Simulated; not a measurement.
# TaN/SiC/TaC: conductance against the thickness of the layer, part 2 of 7

How fast does the current through TaN/SiC/TaC fall with each added layer? The lower electrode is TaN rock salt(111), the upper one TaC rock salt(111); the barrier is SiC wurtzite(0001) (whole bilayers). In the first transport cell, after relaxation, the nearest pair of electrode and barrier is Ta–C at 2.12 Å, along the normal, at the lower face and C–Si at 1.87 Å, along the normal, at the upper one. All share a net of side 3.108 Å, which strains the lower electrode by -0.6 %, the upper one by -1.9 % and the barrier by +0.6 %, against typed lattice constants near PBE's. The first steps treat the bulk electrodes alone.

PBE DFT, plane waves, PAW files (the session's first sound run).

So far: The starting structure; Layer spacing of the electrode, electrode TaN rock salt(111).

## Step 3: Layer spacing of the electrode, electrode TaC rock salt(111)

System of this step: TaC. Symmetry: R-3m, No. 166, trigonal system. The conventional cell has a = 3.108 Å, b = 3.108 Å, c = 7.862 Å, α = 90.00°, β = 90.00°, γ = 120.00°. Nearest to Ta lie 6 C at 2.22 Å. Nearest to C lie 6 Ta at 2.22 Å. Farther neighbours are not listed.

The electrode is held to the junction's net and relaxed along the normal; its spacing is used for the ideal lead layers.

File input.yaml:

```yaml
crystal:
  lattice:
    - [3.108, 0.0, 0.0]
    - [-1.554, 2.691606955, 0.0]
    - [0.0, 0.0, 7.862189066]
  atoms:
    - { symbol: Ta, position: [0.0, 0.0, 0.0] }
    - { symbol: C, position: [0.3333333333, 0.6666666667, 0.1666666667] }
    - { symbol: Ta, position: [0.6666666667, 0.3333333333, 0.3333333333] }
    - { symbol: C, position: [0.0, 0.0, 0.5] }
    - { symbol: Ta, position: [0.3333333333, 0.6666666667, 0.6666666667] }
    - { symbol: C, position: [0.6666666667, 0.3333333333, 0.8333333333] }
kpoints:
  mp_grid: { grid: [12, 12, 4] }
scf:
  occupations: { method: fermi_dirac, width: 0.1 }
  max_iter: 150
hamiltonian:
  xc: pbe
relax:
  f_tol: 0.01
  max_steps: 40
  cell: { fix: [a, b, angles] }
```

Run with:

```
$ dft run input.yaml --threads 4 --pin off --max-ram 12288MiB --backend cpu --events-out ev --progress --plain --runs-dir out
```

Numbers of over 12 decimals in the logs are rounded to 6 here.

The program printed:

```text
[...]
Crystal: 6 atoms, lattice volume = 65.771 Å³
Basis set: ecut = 420 eV, 1275 PW (Γ), exchange–correlation on 48×48×108 points (8 copies of the dense FFT grid, shifted against one another)
Bands: 32, of which v1, the nominal top of the filled ones, is band 26 counted from 1 (25 counted from 0)
Symmetry: 36 space group operations
[...]
k-points: 69 of 576
[...]
SCF iter   1: F=—  HF=-30553.104671 eV  |F-HF|=—  |Δ(HF+E_count)|=         —  Δρ=1.95e-3  dr2=1.62e-3  ethr=1.77e-3  ⟨swp⟩=5.3  Hψ=8972  notcnv=0
[...]
SCF iter   6: F=-30553.104688 eV  HF=-30553.104688 eV  |F-HF|=8.29e-10  |Δ(HF+E_count)|=   3.73e-9  Δρ=2.54e-6  dr2=2.73e-9  ethr=1.94e-10  ⟨swp⟩=2.9  Hψ=7443  notcnv=0
SCF 1 converged in 6 iterations: F = -30553.104688 eV  dr2 = 2.73e-9
[...]
relax step   1: F+E_penalty+E_count = -30553.10468796 eV  Δ(F+E_penalty+E_count) = +0.000e0 eV  max|allowed force component| = 9.126e-27 eV/Å  Δτ_max = 0.0000 Å  P = +7.610 GPa  Ω = 65.771 Å³  fix = [a, b, alpha, beta, gamma]  reactions: a +11.736, b +11.736 GPa  (6 SCF iters, dr2 threshold 1.00e-7 eV, accepted)
Crystal: 6 atoms, lattice volume = 65.633 Å³
Basis set: ecut = 420 eV, 1263 PW (Γ), exchange–correlation on 48×48×108 points (8 copies of the dense FFT grid, shifted against one another)
[...]
SCF iter   4: F=-30553.104963 eV  HF=-30553.104963 eV  |F-HF|=1.45e-9  |Δ(HF+E_count)|=   3.17e-7  Δρ=6.54e-6  dr2=2.15e-8  ethr=1.18e-9  ⟨swp⟩=4.1  Hψ=7116  notcnv=0
SCF 2 converged in 4 iterations: F = -30553.104963 eV  dr2 = 2.15e-8
relax step   2: F+E_penalty+E_count = -30553.10496267 eV  Δ(F+E_penalty+E_count) = -2.747e-4 eV  max|allowed force component| = 8.864e-27 eV/Å  Δτ_max = 0.0000 Å  P = +8.358 GPa  Ω = 65.633 Å³  energy of the carried Pulay correction = +2.659e-4 eV  fix = [a, b, alpha, beta, gamma]  reactions: a +12.225, b +12.225 GPa  (4 SCF iters, dr2 threshold 6.00e-7 eV, accepted)
Crystal: 6 atoms, lattice volume = 65.701 Å³
[...]
SCF iter   3: F=-30553.104964 eV  HF=-30553.104964 eV  |F-HF|=1.17e-7  |Δ(HF+E_count)|=   6.23e-7  Δρ=2.27e-5  dr2=2.75e-7  ethr=1.18e-9  ⟨swp⟩=4.4  Hψ=7071  notcnv=0
SCF 3 converged in 3 iterations: F = -30553.104964 eV  dr2 = 2.75e-7
relax step   3: F+E_penalty+E_count = -30553.10496423 eV  Δ(F+E_penalty+E_count) = -1.552e-6 eV  max|allowed force component| = 2.495e-26 eV/Å  Δτ_max = 0.0000 Å  P = +7.989 GPa  Ω = 65.701 Å³  energy of the carried Pulay correction = +1.348e-4 eV  fix = [a, b, alpha, beta, gamma]  reactions: a +11.984, b +11.984 GPa  (3 SCF iters, dr2 threshold 6.00e-7 eV, accepted)
[...]
SCF iter   4: F=-30553.104799 eV  HF=-30553.104799 eV  |F-HF|=1.46e-11  |Δ(HF+E_count)|=  1.93e-10  Δρ=2.91e-7  dr2=4.07e-11  ethr=1.00e-12  ⟨swp⟩=3.1  Hψ=8940  notcnv=0
SCF 4 converged in 4 iterations: F = -30553.104799 eV  dr2 = 4.07e-11
relax step   4: F+E_penalty+E_count = -30553.10479945 eV  Δ(F+E_penalty+E_count) = +1.648e-4 eV  max|allowed force component| = 2.585e-27 eV/Å  Δτ_max = 0.0000 Å  P = +7.986 GPa  Ω = 65.701 Å³  fix = [a, b, alpha, beta, gamma]  reactions: a +11.982, b +11.982 GPa  stress off target by 6.70e-3 GPa on what of the cell is left free  SCF on the basis re-selected at this cell (its energy is not comparable with the rows above)  (4 SCF iters)
basis re-selected at this cell: Δ(F+E_penalty+E_count) = +1.648e-4 eV, ΔP = -0.003 GPa vs the last step (what re-selecting the basis moved, of the pressure what is left beyond the Pulay correction that the steps carried, after the strain that the cell walked since its last selection, with what the two solves' SCF thresholds leave and, on support functions, any second-order correction that the steps lacked; it is no m [...]
SCF converged after 4 iterations
Free energy (F): -30553.104799 eV
[...]
Internal energy: -30553.045329 eV  (E = F + TS)
E sigma→0 (E₀):  -30553.075064 eV
Entropy (-TS):   -0.059470 eV (-9.912 meV/atom)
Fermi energy:    20.218758 eV
[...]
--- Stress (GPa, compression-positive) ---
       11.981967      -0.000000       0.000000
        0.000000      11.981967      -0.000000
        0.000000       0.000000      -0.006701
  P = ⅓ Tr σ = 7.9857 GPa (79.857 kbar)
--- Relaxed structure (3 steps of the walk, 3 accepted, 1 SCFs on fresh bases) ---
[...]
cell:  # Å, volume = 65.7009 Å³
    - [3.108000, 0, 0]
    - [-1.554000, 2.691607, 0]
    - [0, 0, 7.853780]
  atoms:
    - { symbol: Ta, position: [0, 0, 0] }
    - { symbol: C, position: [0.333333, 0.666667, 0.166667] }
    - { symbol: Ta, position: [0.666667, 0.333333, 0.333333] }
    - { symbol: C, position: [0, 0, 0.5] }
    - { symbol: Ta, position: [0.333333, 0.666667, 0.666667] }
    - { symbol: C, position: [0.666667, 0.333333, 0.833333] }
```

Elapsed: 4.9 s, on 4 threads of Arm Neoverse V2, shared host; peak memory 0.44 GiB; 18 s of CPU time.

Step by step:

```
step  energy less that of the first step (eV)  largest force component (eV/Å)  pressure (GPa)  volume (Å³)
   1                                   0.0000                          0.0000            7.61        65.77
   2                                  -0.0003                          0.0000            8.36        65.63
   3                                  -0.0003                          0.0000            7.99        65.70
  4*                                  -0.0001                          0.0000            7.99        65.70
```

Relaxation steps marked * repeat the geometry before them on a plane-wave basis chosen anew for their cell, so energy and pressure can jump there.

The run keeps the 36 symmetry operations that it works with, so distortions that break them were not tested.

```
conventional cell, symmetrised  before  after  change
                         a (Å)   3.108  3.108  +0.0 %
                         b (Å)   3.108  3.108  +0.0 %
                         c (Å)   7.862  7.854  -0.1 %
              volume (Å³/atom)   10.96  10.95  -0.1 %
```

The relaxed structure:

```cif
data_structure
_symmetry_space_group_name_H-M 'P 1'
_symmetry_Int_Tables_number 1
_cell_length_a 3.1080
_cell_length_b 3.1080
_cell_length_c 7.8538
_cell_angle_alpha 90.000
_cell_angle_beta 90.000
_cell_angle_gamma 120.000
_cell_volume 65.70
loop_
_atom_site_label
_atom_site_type_symbol
_atom_site_fract_x
_atom_site_fract_y
_atom_site_fract_z
_atom_site_occupancy
Ta1 Ta 0.00000 0.00000 0.00000 1
C2 C 0.33333 0.66667 0.16667 1
Ta3 Ta 0.66667 0.33333 0.33333 1
C4 C 0.00000 0.00000 0.50000 1
Ta5 Ta 0.33333 0.66667 0.66667 1
C6 C 0.66667 0.33333 0.83333 1
```

Numbers from this step:

```yaml
free_energy: -30553.1048 eV
fermi_energy: 20.22 eV
pressure: 7.986 GPa
```

The cell shrank by 0.1 % in volume.

## Step 4: Relaxation

System of this step: TaN/SiC/TaC. The cell holds 16 atoms: 2 N, 4 Ta, 6 C and 4 Si. Its edges and angles: a = 3.108 Å, b = 3.108 Å, c = 36.399 Å, α = 90.0°, β = 90.0°, γ = 120.0°. Vacuum lies along c.

The starting distances are typed guesses, too rough for a quantity that is exponential in distance. A short slab in vacuum serves: only the barrier and the layers next to it are taken over, and later cells can add or drop layers in the barrier's middle. The dipole correction removes the field that unlike faces would set up across the vacuum.

File input.yaml:

```yaml
crystal:
  lattice:
    - [3.108, 0.0, 0.0]
    - [-1.554, 2.691606955, 0.0]
    - [0.0, 0.0, 36.3989109195]
  atoms:
    - { symbol: "N", position: [0.0, 0.0, 0.2197867958] }
    - { symbol: Ta, position: [0.33333333, 0.66666667, 0.254977958] }
    - { symbol: "N", position: [0.66666667, 0.33333333, 0.2901691203] }
    - { symbol: Ta, position: [0.0, 0.0, 0.3253602826] }
    - { symbol: C, position: [0.0, 0.0, 0.3943183897] }
    - { symbol: Si, position: [0.33333333, 0.66666667, 0.4113811839] }
    - { symbol: C, position: [0.33333333, 0.66666667, 0.4636793416] }
    - { symbol: Si, position: [0.0, 0.0, 0.4807421357] }
    - { symbol: C, position: [0.0, 0.0, 0.5330402934] }
    - { symbol: Si, position: [0.33333333, 0.66666667, 0.5501030875] }
    - { symbol: C, position: [0.33333333, 0.66666667, 0.6024012452] }
    - { symbol: Si, position: [0.0, 0.0, 0.6194640394] }
    - { symbol: C, position: [0.0, 0.0, 0.6722128703] }
    - { symbol: Ta, position: [0.33333333, 0.66666667, 0.7082129816] }
    - { symbol: C, position: [0.66666667, 0.33333333, 0.7442130929] }
    - { symbol: Ta, position: [0.0, 0.0, 0.7802132042] }
kpoints:
  mp_grid: { grid: [8, 8, 1] }
scf:
  occupations: { method: fermi_dirac, width: 0.1 }
  max_iter: 150
hamiltonian:
  xc: pbe
efield:
  axis: 3
  dipole_correction: true
relax:
  f_tol: 0.04
  max_steps: 60
output:
  forces: true
```

The program printed:

```text
[...]
Crystal: 16 atoms, lattice volume = 304.496 Å³
Basis set: ecut = 420 eV, 5917 PW (Γ), exchange–correlation on 48×48×500 points (8 copies of the dense FFT grid, shifted against one another)
Bands: 67, of which v1, the nominal top of the filled ones, is band 51 counted from 1 (50 counted from 0)
Symmetry: 6 space group operations
[...]
k-points: 10 of 64 (time reversal used)
[...]
SCF iter   1: F=—  HF=-44547.577360 eV  |F-HF|=—  |Δ(HF+E_count)|=         —  Δρ=8.22e-3  dr2=7.62e0  ethr=1.77e-3  p=0.080 e·Å  D=4.74e-2 V/Å  ΔV_dip=-1.72 eV  dr2_dipole=3.08e0  V_vac-E_F(+/−)=5.62/7.35 eV  ⟨swp⟩=8.1  Hψ=3578  notcnv=0  defer=15
efield: sawtooth ramp at fractional position 0.9500 (placed from the atoms, in the widest stretch of the axis that holds none; the zero of the levels goes with the place), width 0.1000; the density the first Hamiltonian is built on has a dipole p = 0.080 e·Å; the dipole correction subtracts the counter field D = 4.74e-2 V/Å, which shifts the + side's vacuum level by -1.72 eV against the − side's; the planar-averaged density in the ramp window peaks in size at 1.2e-4 e/Å³
[...]
SCF iter   2: F=—  HF=-44547.436246 eV  |F-HF|=—  |Δ(HF+E_count)|=   1.41e-1  Δρ=6.55e-3  dr2=2.61e0  ethr=1.77e-3  p=0.129 e·Å  D=7.69e-2 V/Å  ΔV_dip=-2.80 eV  dr2_dipole=1.75e-2  V_vac-E_F(+/−)=4.88/7.68 eV  ⟨swp⟩=3.1  Hψ=1028  notcnv=0  defer=27
[...]
SCF iter   8: F=-44547.342242 eV  HF=-44547.342262 eV  |F-HF|=2.02e-5  |Δ(HF+E_count)|=   2.32e-6  Δρ=3.47e-5  dr2=2.21e-5  ethr=3.92e-8  p=0.128 e·Å  D=7.60e-2 V/Å  ΔV_dip=-2.77 eV  dr2_dipole=4.49e-11  V_vac-E_F(+/−)=4.85/7.62 eV  ⟨swp⟩=4.1  Hψ=2807  notcnv=0
WARN: efield: at this solve's end the planar-averaged density reaches 1.04e-5 e/Å³ inside the ramp window [0.9225, 0.0775] (bound 1e-5 e/Å³), and -4.36e-6 e/Å³ on another of its planes; by the running means of the window's planes the mean density over a ramp is at most 1.00e-5 e/Å³, which is held to the bound (the quickstart, § The vacuum guard, A window that rings); the window's nearer edge stands 5.18 Å from this s [...]
SCF 1 converged in 8 iterations: F = -44547.342242 eV  dr2 = 2.21e-5
[...]
relax step   1: F+E_penalty+E_count = -44547.34224192 eV  Δ(F+E_penalty+E_count) = +0.000e0 eV  max|allowed force component| = 5.066e0 eV/Å  Δτ_max = 0.0000 Å  (8 SCF iters, dr2 threshold 4.00e-5 eV, accepted)
[...]
SCF iter   1: F=—  HF=-44549.027895 eV  |F-HF|=—  |Δ(HF+E_count)|=         —  Δρ=1.54e-2  dr2=7.52e0  ethr=3.10e-3  p=0.128 e·Å  D=7.60e-2 V/Å  ΔV_dip=-2.77 eV  dr2_dipole=7.32e0  V_vac-E_F(+/−)=4.80/7.56 eV  ⟨swp⟩=5.5  Hψ=1886  notcnv=0  defer=32
efield: sawtooth ramp at fractional position 0.9500 (handed on by an earlier solve), width 0.1000; the density the first Hamiltonian is built on has a dipole p = 0.128 e·Å; the dipole correction subtracts the counter field D = 7.60e-2 V/Å, which shifts the + side's vacuum level by -2.77 eV against the − side's; the planar-averaged density in the ramp window peaks in size at 1.0e-5 e/Å³
[...]
SCF iter   2: F=—  HF=-44549.067397 eV  |F-HF|=—  |Δ(HF+E_count)|=   3.95e-2  Δρ=1.85e-2  dr2=1.12e1  ethr=3.10e-3  p=-0.009 e·Å  D=-5.42e-3 V/Å  ΔV_dip=0.20 eV  dr2_dipole=1.01e1  V_vac-E_F(+/−)=4.83/4.63 eV  ⟨swp⟩=4.4  Hψ=1373  notcnv=0  defer=33
[...]
SCF iter   9: F=-44548.710280 eV  HF=-44548.710373 eV  |F-HF|=9.27e-5  |Δ(HF+E_count)|=   1.30e-6  Δρ=1.80e-5  dr2=4.41e-5  ethr=9.80e-8  p=0.046 e·Å  D=2.74e-2 V/Å  ΔV_dip=-1.00 eV  dr2_dipole=4.91e-5  V_vac-E_F(+/−)=4.88/5.87 eV  ⟨swp⟩=3.0  Hψ=1929  notcnv=0
SCF 2 converged in 9 iterations: F = -44548.710280 eV  dr2 = 4.41e-5
relax step   2: F+E_penalty+E_count = -44548.71028007 eV  Δ(F+E_penalty+E_count) = -1.368e0 eV  max|allowed force component| = 1.301e0 eV/Å  Δτ_max = 0.1945 Å  (9 SCF iters, dr2 threshold 1.00e-4 eV, accepted)
[...]
SCF iter   7: F=-44549.059921 eV  HF=-44549.059948 eV  |F-HF|=2.71e-5  |Δ(HF+E_count)|=   4.76e-7  Δρ=5.32e-5  dr2=3.13e-5  ethr=9.80e-8  p=0.025 e·Å  D=1.47e-2 V/Å  ΔV_dip=-0.54 eV  dr2_dipole=3.46e-7  V_vac-E_F(+/−)=4.93/5.46 eV  ⟨swp⟩=3.8  Hψ=2752  notcnv=0
SCF 3 converged in 7 iterations: F = -44549.059921 eV  dr2 = 3.13e-5
relax step   3: F+E_penalty+E_count = -44549.05992127 eV  Δ(F+E_penalty+E_count) = -3.496e-1 eV  max|allowed force component| = 6.036e-1 eV/Å  Δτ_max = 0.1945 Å  (7 SCF iters, dr2 threshold 1.00e-4 eV, accepted)
[...]
relax step   4: F+E_penalty+E_count = -44549.13352069 eV  Δ(F+E_penalty+E_count) = -7.360e-2 eV  max|allowed force component| = 3.755e-1 eV/Å  Δτ_max = 0.1848 Å  (6 SCF iters, dr2 threshold 2.40e-5 eV, accepted)
[...]
relax step   5: F+E_penalty+E_count = -44549.14887001 eV  Δ(F+E_penalty+E_count) = -1.535e-2 eV  max|allowed force component| = 1.003e-1 eV/Å  Δτ_max = 0.0200 Å  (5 SCF iters, dr2 threshold 3.03e-5 eV, accepted)
SCF iter   1: F=—  HF=-44549.149894 eV  |F-HF|=—  |Δ(HF+E_count)|=         —  Δρ=4.43e-4  dr2=4.01e-3  ethr=6.88e-5  p=0.032 e·Å  D=1.87e-2 V/Å  ΔV_dip=-0.68 eV  dr2_dipole=7.19e-4  V_vac-E_F(+/−)=4.93/5.62 eV  ⟨swp⟩=1.7  Hψ=900  notcnv=0  defer=32
[...]
SCF iter   6: F=-44549.149517 eV  HF=-44549.149516 eV  |F-HF|=3.70e-8  |Δ(HF+E_count)|=   1.80e-7  Δρ=2.48e-6  dr2=2.38e-8  ethr=9.80e-11  p=0.033 e·Å  D=1.94e-2 V/Å  ΔV_dip=-0.71 eV  dr2_dipole=2.07e-9  V_vac-E_F(+/−)=4.93/5.64 eV  ⟨swp⟩=5.8  Hψ=2572  notcnv=0
SCF 6 converged in 6 iterations: F = -44549.149517 eV  dr2 = 2.38e-8
relax step   6: F+E_penalty+E_count = -44549.14951651 eV  Δ(F+E_penalty+E_count) = -6.465e-4 eV  max|allowed force component| = 1.784e-2 eV/Å  Δτ_max = 0.0075 Å  (6 SCF iters, accepted)
SCF converged after 6 iterations
Free energy (F): -44549.149517 eV
[...]
Internal energy: -44548.948838 eV  (E = F + TS)
E sigma→0 (E₀):  -44549.049177 eV
Entropy (-TS):   -0.200678 eV (-12.542 meV/atom)
Fermi energy:    6.001154 eV
Dipole field:    D = 0.019466 V/Å  (p = 0.032757 e·Å, saw-weighted, corrected)
Work function:   Φ+ = 4.9310 eV   Φ− = 5.6397 eV
Levels:          The Fermi level and band energies are counted from a zero that moves with the ramp; work functions are not
[...]
--- Forces (eV/Å), atoms counted from 1 ---
  atom   1  N      0.00000000    -0.00000000     0.01553397
  atom   2  Ta     0.00000000    -0.00000000    -0.01784734
  atom   3  N     -0.00000000     0.00000000     0.00646862
  atom   4  Ta     0.00000000    -0.00000000     0.00976336
  atom   5  C     -0.00000000     0.00000000    -0.01493806
  atom   6  Si     0.00000000    -0.00000000    -0.00262444
  atom   7  C      0.00000000    -0.00000000     0.00175219
  atom   8  Si    -0.00000000     0.00000000     0.00535385
  atom   9  C     -0.00000000     0.00000000    -0.00684892
  atom  10  Si     0.00000000    -0.00000000     0.00222750
  atom  11  C      0.00000000    -0.00000000     0.00215860
  atom  12  Si    -0.00000000     0.00000000    -0.00382025
  atom  13  C      0.00000000    -0.00000000     0.00782908
  atom  14  Ta     0.00000000    -0.00000000    -0.00581213
  atom  15  C     -0.00000000     0.00000000     0.00190556
  atom  16  Ta     0.00000000    -0.00000000    -0.00115044
  max |Σ_I F_I| component: 4.88e-5 eV/Å
--- Relaxed structure (6 steps of the walk, 6 accepted, 0 SCFs on fresh bases) ---
  F+E_penalty+E_count = -44549.14951651 eV   max|allowed force component| = 1.784e-2 eV/Å
  atoms:
    - { symbol: N, position: [1.0574048233474097e-17, 1.3877787807813586e-17, 0.235035] }
    - { symbol: Ta, position: [0.333333, 0.666667, 0.260353] }
    - { symbol: N, position: [0.666667, 0.333333, 0.297034] }
    - { symbol: Ta, position: [2.1578059550288613e-18, 1.3877787807814857e-17, 0.334135] }
    - { symbol: C, position: [-1.1720090247125279e-17, 1.387778780781446e-17, 0.392420] }
    - { symbol: Si, position: [0.333333, 0.666667, 0.408821] }
    - { symbol: C, position: [0.333333, 0.666667, 0.461516] }
    - { symbol: Si, position: [-1.1856010581522913e-17, 1.387778780781446e-17, 0.478739] }
    - { symbol: C, position: [-1.1815063846065028e-17, 1.387778780781446e-17, 0.531069] }
    - { symbol: Si, position: [0.333333, 0.666667, 0.548540] }
    - { symbol: C, position: [0.333333, 0.666667, 0.600796] }
    - { symbol: Si, position: [-1.05771551387155e-17, 1.3877787807814463e-17, 0.618445] }
    - { symbol: C, position: [-1.2473965528432313e-17, 1.3877787807814463e-17, 0.669735] }
    - { symbol: Ta, position: [0.333333, 0.666667, 0.701577] }
    - { symbol: C, position: [0.666667, 0.333333, 0.740016] }
    - { symbol: Ta, position: [-1.9872571023758155e-17, 1.3877787807814463e-17, 0.772045] }
```

Wall time 21 s (4 threads); peak memory 0.81 GiB; 80 s of CPU time.

The steps of the relaxation:

```
step  energy less that of the first step (eV)  largest force component (eV/Å)
   1                                   0.0000                          5.0659
   2                                  -1.3680                          1.3013
   3                                  -1.7177                          0.6036
   4                                  -1.7913                          0.3755
   5                                  -1.8066                          0.1003
   6                                  -1.8073                          0.0178
```

Forces are held to the 6 operations that the run works with; a distortion that breaks them can't arise in this run.

The atoms that moved most (Å):

```
atom     dx     dy      dz  length
  N1  0.000  0.000   0.555   0.555
 Ta4  0.000  0.000   0.319   0.319
Ta16  0.000  0.000  -0.297   0.297
  N3  0.000  0.000   0.250   0.250
Ta14  0.000  0.000  -0.242   0.242
 Ta2  0.000  0.000   0.196   0.196
 C15  0.000  0.000  -0.153   0.153
 Si6  0.000  0.000  -0.093   0.093
```

Numbers from this step:

```yaml
free_energy: -44549.1495 eV
fermi_energy: 6.001 eV
```

The largest force component on a free atom ends at 0.018 eV/Å. At one or more of this run's solves the program warned of density in the dipole ramp over its bound, where dipole, forces and levels can be off.

[end of part 2 of 7]

[Logs are printed without paths, hosts, clocks, repeated set-up lines and the standing remarks that a program may print on its own settings, such as how far it seeks lower states.]

[Hosts, paths, dates, database ids (printed as entryN), source tags and the programs' standing remarks are cut or masked in the printed files.]
